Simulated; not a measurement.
# The 1T-PtSSe bilayer (AA) under a gate, part 2 of 3

Wanted: Fermi level and gate voltage of the 1T-PtSSe bilayer (AA) as it is charged.

Plane-wave DFT, PBE-D3(BJ), built-in PAW (the session's first sound run).

So far. Step 2 (Relaxation): The lattice constant a goes from 3.660 to 3.647 Å.

### 3. Gated layer, added electrons 0, start network

The slab is cut off from its images along the normal. A charged sheet stands for each gate, the layer takes the opposite charge, and a barrier ahead of the sheet keeps electrons from leaking to it. The uncharged case sets the zero; a dense mesh is needed because few carriers fill a small part of the zone.

The cell differs from the one that the last finished run ended in (c 45.595 → 44.697 Å).

File input.yaml:

```yaml
crystal:
  lattice:
    - [3.6466109197, 0.0, 0.0]
    - [-1.8233054599, 3.1580576942, 0.0]
    - [0.0, 0.0, 44.6967649719]
  atoms:
    - { symbol: Se, position: [0.6666666667, 0.3333333333, 0.4172561484] }
    - { symbol: Pt, position: [0.0, 0.0, 0.4474876671] }
    - { symbol: S, position: [0.3333333333, 0.6666666667, 0.474093038] }
    - { symbol: Se, position: [0.6666666667, 0.3333333333, 0.5261320339] }
    - { symbol: Pt, position: [0.0, 0.0, 0.5555364501] }
    - { symbol: S, position: [0.3333333333, 0.6666666667, 0.5827438516] }
  periodic: [true, true, false]
  symmetry: { detect: true }
kpoints:
  mp_grid: { grid: [48, 48, 1] }
  band_path:
    path: [[0, 0, 0], [0.5, 0, 0], [0.33333333, 0.33333333, 0], [0, 0, 0]]
    npoints: 16
hamiltonian:
  xc: pbe
  dispersion: d3bj
scf:
  occupations: { method: fermi_dirac, width: 0.02585 }
  convergence: { dr2_threshold: 1.0e-10 }
output:
  forces: true
  eigenvalues: true
  dos: { projected: true, e_range: [-3, 3], de: 0.01 }
  write_potential: true
  write_density: true
  volumetric_format: npy
  elf: true
external_charges:
  - { charge: 0, barrier: 10, axis: 3, height: 29.547, sigma: 0.25 }
```

The run is started by

```console
> dft run input.yaml --threads 4 --pin off --max-ram 16384MiB --backend cpu --events-out ev --progress --plain --runs-dir out
```

Numbers of over 12 decimals in the logs are rounded to 6 here.

The log of the run:

```text
[...]
Crystal: 6 atoms, lattice volume = 514.737 Å³
Basis set: ecut = 420 eV, 9929 PW (Γ), exchange–correlation on 50×50×600 points (8 copies of the dense FFT grid, shifted against one another)
Bands: 48, of which v1, the nominal top of the filled ones, is band 40 counted from 1 (39 counted from 0)
Symmetry: 6 space group operations
[...]
k-points: 217 of 2304 (time reversal used)
[...]
SCF iter   1: F=—  HF=-37792.620780 eV  |F-HF|=—  |Δ(HF+E_count)|=         —  Δρ=1.84e-3  dr2=4.45e-2  ethr=1.77e-3  ⟨swp⟩=18.5  Hψ=77918  notcnv=0  defer=68
[...]
SCF iter  16: F=-37792.618503 eV  HF=-37792.618503 eV  |F-HF|=3.42e-10  |Δ(HF+E_count)|=  2.91e-11  Δρ=3.42e-8  dr2=7.08e-12  ethr=1.00e-12  ⟨swp⟩=8.3  Hψ=59881  notcnv=0
SCF 1 converged in 16 iterations: F = -37792.618503 eV  dr2 = 7.08e-12
[...]
NSCF: frozen V_eff on 49 k-points
[...]
SCF converged after 16 iterations
Free energy (F): -37792.618503 eV
[...]
Internal energy: -37792.618484 eV  (E = F + TS)
E sigma→0 (E₀):  -37792.618493 eV
Entropy (-TS):   -0.000019 eV (-0.003 meV/atom)
Fermi energy:    -4.944045 eV
[...]
--- Forces (eV/Å), atoms and charges each counted from 1 ---
  atom   1  Se    -0.00000000    -0.00000000     0.00119126
  atom   2  Pt    -0.00000000     0.00000000    -0.00322159
  atom   3  S      0.00000000     0.00000000    -0.00117522
  atom   4  Se     0.00000000    -0.00000000     0.00246542
  atom   5  Pt    -0.00000000     0.00000000     0.00087371
  atom   6  S      0.00000000     0.00000000    -0.00529739
  external charge   1     0.00000000     0.00000000     0.00516446
  max |Σ_I F_I| component, the external charges' with the atoms': 6.54e-7 eV/Å
--- Band table (eV; the first three rows and the last of 217) ---
  k-point 0: bands = [... 36 lower, -6.5107, -6.0218, -6.0218, -5.3883, -3.3453, -3.3453, -2.6889, -2.6889, ... 4 higher]
  k-point 1: bands = [... 36 lower, -6.4985, -6.0198, -6.0139, -5.3652, -3.3792, -3.3544, -2.7214, -2.6950, ... 4 higher]
  k-point 2: bands = [... 36 lower, -6.4960, -6.0142, -5.9943, -5.3048, -3.4726, -3.3807, -2.8144, -2.7133, ... 4 higher]
  k-point 216: bands = [... 36 lower, -7.3191, -7.1740, -6.8408, -6.5035, -4.7792, -4.2460, -3.5418, -3.2073, ... 4 higher]
```

Elapsed: 5.6 min, on 4 threads of Arm Neoverse V1, shared host; peak memory 3.4 GiB.

In the SCF lines HF is the Harris–Foulkes energy and dr2 the Hartree energy of the density residual, in eV; the loop may stop once dr2 is under the threshold and the program's other checks hold. Hψ counts applications of the Hamiltonian.

Numbers from this step:

| Property | Result |
| --- | --- |
| gap along the path | 0.3461 eV |
| smallest direct gap along the path | 0.9038 eV |
| gap, the smaller of path and mesh | 0.3461 eV |
| potential beyond the upper barrier and gate, less the barrier, from the Fermi level | 5.482 eV |

Running mean over a fixed 2.5 Å (it still follows the layers) of the planar mean; beyond a gate it holds the 10 eV model barrier. Table of electron's electrostatic potential energy less the Fermi level by z:

```tsv
z (Å)	electron's electrostatic potential energy less the Fermi level (eV)
4	4.41
5	4.41
6	4.41
7	4.41
8	4.41
9	4.41
10	4.41
11	4.41
12	4.41
13	4.41
14	4.41
15	4.40
16	4.30
17	2.75
18	-0.960
19	-7.18
20	-9.85
21	-7.33
22	-2.51
23	-2.35
24	-7.79
25	-9.52
26	-5.54
27	0.964
28	4.94
29	8.30
30	12.3
31	15.4
32	15.5
33	15.5
34	15.5
35	15.5
36	15.5
37	15.5
38	15.5
39	15.5
40	15.5
41	15.5
```

The density of states has structure finer than the step of the table below, so its rows give means over 0.1 eV, whole bins alone (the curve runs from -3 to 2.16 eV). Peaks (eV: height): -2.92: 9.83, -2.31: 9.08, -1.89: 11.1, -1.54: 8.84, -1.06: 10.0, 1.35: 10.2, 1.69: 11.9.

Table of density of states by energy, zero at the Fermi level of the run, which the smearing sets inside the gap; means over each step:

energy (eV), density of states (states/eV a cell) and a bar:
```
     -2.9        6.6 #####################
     -2.8        4.1 #############
     -2.7        4.1 #############
     -2.6        4.8 ###############
     -2.5        4.9 ###############
     -2.4        4.3 #############
     -2.3        5.8 ##################
     -2.2        4.4 ##############
     -2.1        4.5 ##############
     -2.0        4.9 ###############
     -1.9        9.2 #############################
     -1.8        6.4 ####################
     -1.7        6.4 ####################
     -1.6        5.3 #################
     -1.5        5.1 ################
     -1.4        3.0 ##########
     -1.3        2.9 #########
     -1.2        3.0 #########
     -1.1        4.8 ###############
     -1.0        4.2 #############
     -0.9        2.5 ########
     -0.8        2.0 ######
     -0.7        1.3 ####
     -0.6        0.7 ##
     -0.5        0.5 ##
     -0.4        0.6 ##
     -0.3        0.7 ##
     -0.2        1.1 ###
     -0.1        0.0 
      0.0        0.0 
      0.1        0.0 
      0.2        0.9 ###
      0.3        2.9 #########
      0.4        4.5 ##############
      0.5        3.4 ###########
      0.6        1.8 ######
      0.7        2.7 ########
      0.8        4.4 ##############
      0.9        5.7 ##################
      1.0        4.1 #############
      1.1        4.0 #############
      1.2        4.5 ##############
      1.3        4.2 #############
      1.4        6.0 ###################
      1.5        3.9 ############
      1.6        3.8 ############
      1.7        9.6 ##############################
      1.8        4.8 ###############
      1.9        3.8 ############
      2.0        2.2 #######
      2.1        1.4 #####
```

Projected DOS per atom over height of the atomic layer and energy from the Fermi level. Layers: Se Pt S Se Pt S from below.

Ten even steps from '0' (0.01 states/eV) to '9' (2.04 states/eV), each cell a mean:
```
000322
222766
212644
323644
544211
654122
222011
443012
000000
000000
000000
000000
100112
100538
101324
314334
646334
645455
333343
453242
453242
343393
```
Columns: height of the atomic layer (Å) from 18.6 to 26.0 (not evenly spaced); rows upwards: energy from the Fermi level (eV) from -2.98 to 2.12.

The electronic bands at the labelled points (eV, zero at the Fermi level of the run, which the smearing sets inside the gap):

```tsv
point	band 37	band 38	band 39	band 40	band 41	band 42	band 43	band 44
Γ	-1.57	-1.08	-1.08	-0.44	1.60	1.60	2.26	2.26
halfway	-1.81	-1.37	-1.29	-0.79	0.26	1.13	1.31	1.91
M	-3.00	-2.78	-2.59	-1.79	1.09	1.26	1.75	2.12
halfway	-2.71	-2.44	-1.85	-1.58	0.72	0.82	1.41	1.87
K	-2.38	-2.23	-1.90	-1.56	0.16	0.70	1.40	1.74
halfway	-1.77	-1.64	-1.25	-0.78	0.49	0.71	1.13	1.71
Γ	-1.57	-1.08	-1.08	-0.44	1.60	1.60	2.26	2.26
```

ELF in the ca plane at fractional y = 0.000, with atoms of Pt within 0.2 Å of it. It is the smooth field of the valence electrons, not physical close to the nuclei.

Values, 6 rows by 16 columns, each cell a mean:
```
0.00 0.00 0.00 0.00 0.01 0.09 0.34 0.63 0.37 0.07 0.10 0.40 0.62 0.31 0.06 0.00
0.00 0.00 0.00 0.01 0.10 0.36 0.40 0.33 0.36 0.17 0.27 0.38 0.33 0.38 0.26 0.05
0.00 0.00 0.00 0.03 0.30 0.65 0.55 0.21 0.54 0.34 0.47 0.50 0.23 0.60 0.58 0.17
0.00 0.00 0.00 0.02 0.25 0.60 0.53 0.23 0.51 0.30 0.43 0.48 0.24 0.56 0.51 0.13
0.00 0.00 0.00 0.00 0.06 0.24 0.34 0.42 0.31 0.12 0.20 0.34 0.42 0.30 0.15 0.02
0.00 0.00 0.00 0.00 0.01 0.07 0.38 0.66 0.43 0.07 0.10 0.45 0.66 0.35 0.05 0.00
```
Columns run along c (16.0 Å, from fractional 0.28 to 0.64 of the cell), rows up along a (3.6 Å). Atoms in or near the plane, at fractional coordinates: Pt at (0.45, 0.00), Pt at (0.56, 0.00).

Valence density in the ca plane at fractional y = 0.000, with atoms of Pt within 0.2 Å of it. It is the smooth field of the valence electrons, not physical close to the nuclei.

Ten steps, logarithmic in the rise over the least value, from '0' (0 e/Å³) to '9' (11 e/Å³), each cell a mean:
```
00000000000000001368997421000125899852100000
00000000000000011246775321000123677642100000
00000000000000012234443221111223344332110000
00000000000000122322222222111223222222210000
00000000000000123322222322112233222233210000
00000000000000123322222322112233222222210000
00000000000000112233333221111223333332210000
00000000000000011235664321001123466532100000
00000000000000001357986421000124788742100000
00000000000000001369998421000125899862100000
```
Columns run along c (16.0 Å, from fractional 0.28 to 0.64 of the cell), rows up along a (3.6 Å). Atoms in or near the plane, at fractional coordinates: Pt at (0.45, 0.00), Pt at (0.56, 0.00).

Electrostatic potential energy in the ca plane at fractional y = 0.000, with atoms of Pt within 0.2 Å of it. With pseudopotentials it is smooth inside the atoms' cores, unlike the true potential.

Ten even steps from '0' (-73 eV) to '9' (-1 eV), each cell a mean:
```
99999999999999999999984000389999999610027999
99999999999999999999997323689999999852258999
99999999999999999999998877899999999987789999
99999999999999999999889999999999998999999999
99999999999999999999889999989999988899999999
99999999999999999999889999999999988999999999
99999999999999999999999888999999999998899999
99999999999999999999998645799999999865578999
99999999999999999999985101489999999720037999
99999999999999999999983000289999999500016999
```
Columns run along c (16.0 Å, from fractional 0.25 to 0.61 of the cell; values clipped at the 3rd and 97th percentile), rows up along a (3.6 Å). Atoms in or near the plane, at fractional coordinates: Pt at (0.45, 0.00), Pt at (0.56, 0.00).

The gap, the smaller of path and mesh, is 0.346 eV.

### 4. Gated layer, added electrons 1×10¹³ per cm², start atoms

input.yaml, the sections that differ from step 3:

```yaml
total_charge: -0.011516
kpoints:
  mp_grid: { grid: [48, 48, 1] }
output:
  forces: true
  eigenvalues: true
  write_potential: true
  write_density: true
  volumetric_format: npy
external_charges:
  - { charge: 0, barrier: 10, axis: 3, height: 29.547, sigma: 0.25 }
  - { charge: 0.011516, axis: 3, height: 31.047, sigma: 0.5 }
# crystal, hamiltonian, scf: as in step 3
```

The log of the run:

```text
[...]
Crystal: 6 atoms, lattice volume = 514.737 Å³
Basis set: ecut = 420 eV, 9929 PW (Γ), exchange–correlation on 50×50×600 points (8 copies of the dense FFT grid, shifted against one another)
Bands: 49, of which v1, the nominal top of the filled ones, is band 40 counted from 1 (39 counted from 0)
Symmetry: 6 space group operations
[...]
k-points: 217 of 2304 (time reversal used)
[...]
SCF iter   1: F=—  HF=-37794.762658 eV  |F-HF|=—  |Δ(HF+E_count)|=         —  Δρ=4.42e-2  dr2=1.18e1  ethr=3.10e-3  ⟨swp⟩=18.8  Hψ=76633  notcnv=0
[...]
SCF iter  17: F=-37792.676157 eV  HF=-37792.676157 eV  |F-HF|=5.82e-11  |Δ(HF+E_count)|=   1.30e-9  Δρ=2.16e-8  dr2=2.80e-12  ethr=1.00e-12  ⟨swp⟩=10.0  Hψ=67738  notcnv=0
SCF 1 converged in 17 iterations: F = -37792.676157 eV  dr2 = 2.80e-12
[...]
SCF converged after 17 iterations
an eigenvalue changed by more than its tolerance at an iteration that met the thresholds in force, so the SCF went on 1 time: the last check found none over its tolerance
Free energy (F): -37792.676157 eV
[...]
Internal energy: -37792.675187 eV  (E = F + TS)
E sigma→0 (E₀):  -37792.675672 eV
Entropy (-TS):   -0.000971 eV (-0.162 meV/atom)
Fermi energy:    -4.419846 eV
[...]
--- Forces (eV/Å), atoms and charges each counted from 1 ---
  atom   1  Se     0.00000000    -0.00000000    -0.00993912
  atom   2  Pt    -0.00000000     0.00000000     0.01298107
  atom   3  S     -0.00000000     0.00000000    -0.00573422
  atom   4  Se     0.00000000    -0.00000000    -0.00447382
  atom   5  Pt     0.00000000    -0.00000000     0.00511297
  atom   6  S     -0.00000000     0.00000000    -0.00272811
  external charge   1     0.00000000     0.00000000     0.00582267
  external charge   2     0.00000000     0.00000000    -0.00104160
  max |Σ_I F_I| component, the external charges' with the atoms': 1.54e-7 eV/Å
--- Band table (eV; the first three rows and the last of 217) ---
  k-point 0: bands = [... 36 lower, -6.1344, -5.6752, -5.6752, -5.0322, -2.9723, -2.9723, -2.3377, -2.3377, ... 5 higher]
  k-point 1: bands = [... 36 lower, -6.1279, -5.6732, -5.6685, -5.0086, -3.0062, -2.9815, -2.3703, -2.3438, ... 5 higher]
  k-point 2: bands = [... 36 lower, -6.1267, -5.6675, -5.6519, -4.9471, -3.0997, -3.0079, -2.4635, -2.3619, ... 5 higher]
  k-point 216: bands = [... 36 lower, -6.9440, -6.7994, -6.4854, -6.1618, -4.4036, -3.8872, -3.1902, -2.8507, ... 5 higher]
```

Run time: 5.4 min. Hardware: 4 threads; peak memory 3.4 GiB; 21 min of CPU time.

Numbers from this step:

* energy at zero smearing: -37792.6757 eV
* potential beyond the upper barrier and gate, less the barrier, from the Fermi level: 4.574 eV

Against the uncharged case this takes +0.91 V.

### 5. Gated layer, added electrons 3×10¹³ per cm², start atoms

input.yaml, as its differences from that of step 4:

```diff
@@ -14,3 +14,3 @@
   symmetry: { detect: true }
-total_charge: -0.011516
+total_charge: -0.034549
 kpoints:
@@ -31,2 +31,2 @@
   - { charge: 0, barrier: 10, axis: 3, height: 29.547, sigma: 0.25 }
-  - { charge: 0.011516, axis: 3, height: 31.047, sigma: 0.5 }
+  - { charge: 0.034549, axis: 3, height: 31.047, sigma: 0.5 }
```

The log of the run:

```text
[...]
Crystal: 6 atoms, lattice volume = 514.737 Å³
Basis set: ecut = 420 eV, 9929 PW (Γ), exchange–correlation on 50×50×600 points (8 copies of the dense FFT grid, shifted against one another)
Bands: 49, of which v1, the nominal top of the filled ones, is band 40 counted from 1 (39 counted from 0)
Symmetry: 6 space group operations
[...]
k-points: 217 of 2304 (time reversal used)
[...]
--- Band table (eV; the first three rows and the last of 217) ---
  k-point 0: bands = [... 36 lower, -5.3912, -4.9842, -4.9842, -4.3246, -2.2355, -2.2355, -1.6376, -1.6376, ... 5 higher]
  k-point 1: bands = [... 36 lower, -5.3891, -4.9822, -4.9799, -4.3001, -2.2695, -2.2448, -1.6704, -1.6437, ... 5 higher]
  k-point 2: bands = [... 36 lower, -5.3834, -4.9764, -4.9690, -4.2366, -2.3629, -2.2715, -1.7640, -1.6616, ... 5 higher]
  k-point 216: bands = [... 36 lower, -6.2033, -6.0586, -5.7769, -5.4806, -3.6608, -3.1770, -2.4906, -2.1409, ... 5 higher]
[key lines of the parts left out:]
SCF converged after 17 iterations
Free energy (F): -37792.766107 eV
Fermi energy:    -3.646506 eV
```

The job ended after 5.1 min (4 threads; peak memory 3.4 GiB; 20 min of CPU time).

Against the uncharged case this takes +2.44 V.

### 6. Gated layer, added electrons 6×10¹³ per cm², start atoms

input.yaml, as its differences from that of step 5:

```diff
@@ -14,3 +14,3 @@
   symmetry: { detect: true }
-total_charge: -0.034549
+total_charge: -0.069097
 kpoints:
@@ -31,2 +31,2 @@
   - { charge: 0, barrier: 10, axis: 3, height: 29.547, sigma: 0.25 }
-  - { charge: 0.034549, axis: 3, height: 31.047, sigma: 0.5 }
+  - { charge: 0.069097, axis: 3, height: 31.047, sigma: 0.5 }
```

The log of the run:

```text
[...]
Crystal: 6 atoms, lattice volume = 514.737 Å³
Basis set: ecut = 420 eV, 9929 PW (Γ), exchange–correlation on 50×50×600 points (8 copies of the dense FFT grid, shifted against one another)
Bands: 49, of which v1, the nominal top of the filled ones, is band 40 counted from 1 (39 counted from 0)
Symmetry: 6 space group operations
[...]
k-points: 217 of 2304 (time reversal used)
[...]
--- Band table (eV; the first three rows and the last of 217) ---
  k-point 0: bands = [... 36 lower, -4.3019, -3.9556, -3.9556, -3.2779, -1.1548, -1.1548, -0.5961, -0.5961, ... 5 higher]
  k-point 1: bands = [... 36 lower, -4.2998, -3.9542, -3.9535, -3.2521, -1.1888, -1.1641, -0.6290, -0.6020, ... 5 higher]
  k-point 2: bands = [... 36 lower, -4.2940, -3.9511, -3.9477, -3.1857, -1.2824, -1.1912, -0.7233, -0.6196, ... 5 higher]
  k-point 216: bands = [... 36 lower, -5.1176, -4.9712, -4.7229, -4.4665, -2.5695, -2.1317, -1.4532, -1.0881, ... 5 higher]
[key lines of the parts left out:]
SCF converged after 15 iterations
Free energy (F): -37792.840542 eV
Fermi energy:    -2.541152 eV
```

It took 4.7 min on 4 threads; peak memory 3.4 GiB.

Against the uncharged case this takes +4.66 V.

### 7. Gated layer, added electrons 10×10¹³ per cm², start atoms

input.yaml, as its differences from that of step 6:

```diff
@@ -14,3 +14,3 @@
   symmetry: { detect: true }
-total_charge: -0.069097
+total_charge: -0.115162
 kpoints:
@@ -31,2 +31,2 @@
   - { charge: 0, barrier: 10, axis: 3, height: 29.547, sigma: 0.25 }
-  - { charge: 0.069097, axis: 3, height: 31.047, sigma: 0.5 }
+  - { charge: 0.115162, axis: 3, height: 31.047, sigma: 0.5 }
```

The log of the run:

```text
[...]
Crystal: 6 atoms, lattice volume = 514.737 Å³
Basis set: ecut = 420 eV, 9929 PW (Γ), exchange–correlation on 50×50×600 points (8 copies of the dense FFT grid, shifted against one another)
Bands: 49, of which v1, the nominal top of the filled ones, is band 40 counted from 1 (39 counted from 0)
Symmetry: 6 space group operations
[...]
k-points: 217 of 2304 (time reversal used)
[...]
--- Band table (eV; the first three rows and the last of 217) ---
  k-point 0: bands = [... 36 lower, -2.9043, -2.6075, -2.6075, -1.9193, 0.2360, 0.2360, 0.7657, 0.7657, ... 5 higher]
  k-point 1: bands = [... 36 lower, -2.9021, -2.6093, -2.6054, -1.8919, 0.2018, 0.2265, 0.7325, 0.7598, ... 5 higher]
  k-point 2: bands = [... 36 lower, -2.8962, -2.6149, -2.5994, -1.8218, 0.1078, 0.1992, 0.6374, 0.7425, ... 5 higher]
  k-point 216: bands = [... 36 lower, -3.7214, -3.5721, -3.3453, -3.1386, -1.1616, -0.7813, -0.1025, 0.2830, ... 5 higher]
[key lines of the parts left out:]
SCF converged after 16 iterations
Free energy (F): -37792.830953 eV
Fermi energy:    -1.129063 eV
```

The job ended after 4.8 min (4 threads; peak memory 3.4 GiB).

Against the uncharged case this takes +7.51 V.

### 8. Gated layer, added electrons -1×10¹³ per cm², start atoms

input.yaml, as its differences from that of step 7:

```diff
@@ -14,3 +14,3 @@
   symmetry: { detect: true }
-total_charge: -0.115162
+total_charge: 0.011516
 kpoints:
@@ -31,2 +31,2 @@
   - { charge: 0, barrier: 10, axis: 3, height: 29.547, sigma: 0.25 }
-  - { charge: 0.115162, axis: 3, height: 31.047, sigma: 0.5 }
+  - { charge: -0.011516, axis: 3, height: 31.047, sigma: 0.5 }
```

The log of the run:

```text
[...]
Crystal: 6 atoms, lattice volume = 514.737 Å³
Basis set: ecut = 420 eV, 9929 PW (Γ), exchange–correlation on 50×50×600 points (8 copies of the dense FFT grid, shifted against one another)
Bands: 48, of which v1, the nominal top of the filled ones, is band 40 counted from 1 (39 counted from 0)
Symmetry: 6 space group operations
[...]
k-points: 217 of 2304 (time reversal used)
[...]
--- Band table (eV; the first three rows and the last of 217) ---
  k-point 0: bands = [... 36 lower, -6.8861, -6.3791, -6.3791, -5.7517, -3.7178, -3.7178, -3.0481, -3.0481, ... 4 higher]
  k-point 1: bands = [... 36 lower, -6.8678, -6.3771, -6.3699, -5.7291, -3.7516, -3.7268, -3.0806, -3.0544, ... 4 higher]
  k-point 2: bands = [... 36 lower, -6.8631, -6.3715, -6.3472, -5.6696, -3.8450, -3.7530, -3.1735, -3.0726, ... 4 higher]
  k-point 216: bands = [... 36 lower, -7.6920, -7.5472, -7.2034, -6.8546, -5.1520, -4.6093, -3.9015, -3.5686, ... 4 higher]
[key lines of the parts left out:]
SCF converged after 17 iterations
Free energy (F): -37792.549984 eV
Fermi energy:    -5.460330 eV
```

Wall time 4.5 min (4 threads); peak memory 3.4 GiB.

Against the uncharged case this takes -0.89 V.

(Continued in part 3 of 3.)

[Logs are printed without paths, hosts, clocks, repeated set-up lines and the standing remarks that a program may print on its own settings, such as how far it seeks lower states.]

[Hosts, paths, dates, database ids (printed as entryN), source tags and the programs' standing remarks are cut or masked in the printed files.]

[Maps of the electrostatic potential energy from the program leave out the sawtooth potential of an applied field or a dipole correction, so their vacuum need not be flat; planar profiles and work functions include it.]

[The density of states shown here was stored with 400 of the rows of the run's finer table, so its peaks can read low, often by over a quarter, or be missed, and its means over a window can be off by a tenth or more.]
